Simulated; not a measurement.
# Is the response still linear at 0.25 V/Å? 1T-ZrSSe monolayer

The dipole of a slab grows in proportion to a weak field along its normal. Does the weak-field slope carry to a strong field?

**Method.** Plane waves with PAW datasets (the program's set soft_2), r2SCAN-D4; atoms held at their relaxed places, 18 Å of vacuum, dipole correction, cell area 12.13 Å², 12×12 k-points, smearing 0.02585 eV. Without field the slab has a gap of 1.11 eV.

```tsv
run	field (V/Å)	dipole (e·Å)
run 1	−0.03	−0.00445
run 2	0.00	0.00533
run 3	0.03	0.01511
run 4	0.25	?
```

**Question.** What value belongs in the row marked “?”, and how far can the other rows tell?

A least-squares line through the 3 rows shown has slope 0.326000 and intercept 0.005330; no row lies more than 0.00001 e·Å off it. A perfect conductor with that slope would be 180.95 × 0.32600 / 12.13 = 4.86 Å thick. At 0.25 it gives 0.326000 × 0.25 + 0.005330 = 0.08683 e·Å, beyond the rows fitted. Rounding and scatter of the rows alone allow about ±0.00004 e·Å there.

The run itself gives 0.08688 e·Å: a miss of +0.00005 e·Å. That is under 1 % of the induced dipole, so the response is still linear.

Caveats: Ions are held, so this is the electronic response. Of the series that stay linear within 1 %, this collection keeps about one in seven, and it keeps all that bend.

Wall times in the study that this comes from, which may hold more runs than are used here (ZrSeS, 3 atoms), all on 4 threads of Arm Neoverse V1, shared host:

| run | level | k-mesh | cutoff | runs | wall time |
| --- | --- | --- | --- | --- | --- |
| cell relaxation | r2SCAN-D4 | 12×12×1 | 500 eV | 1 | 68 s |
| SCF, bands and DOS | r2SCAN-D4 | 12×12×1 | 500 eV | 2 | 19 to 20 s each |
| SCF and bands | r2SCAN-D4 | 12×12×1 | 500 eV | 4 | 13 s each |
| relaxation of atoms | r2SCAN-D4 | 12×12×1 | 500 eV | 2 | 28 to 29 s each |
| SCF | LDA | 6×6×1 | 420 eV | 2 | 1.7 s each |
| SCF | PBE | 6×6×1 | 420 eV | 2 | 1.7 s each |
| SCF | r2SCAN | 6×6×1 | 500 eV | 2 | 4.7 s each |
| SCF | HSE06 | 6×6×1 | 420 eV | 2 | 29 to 30 s each |

[Logs are printed without paths, hosts, clocks, repeated set-up lines and the standing remarks that a program may print on its own settings, such as how far it seeks lower states.]
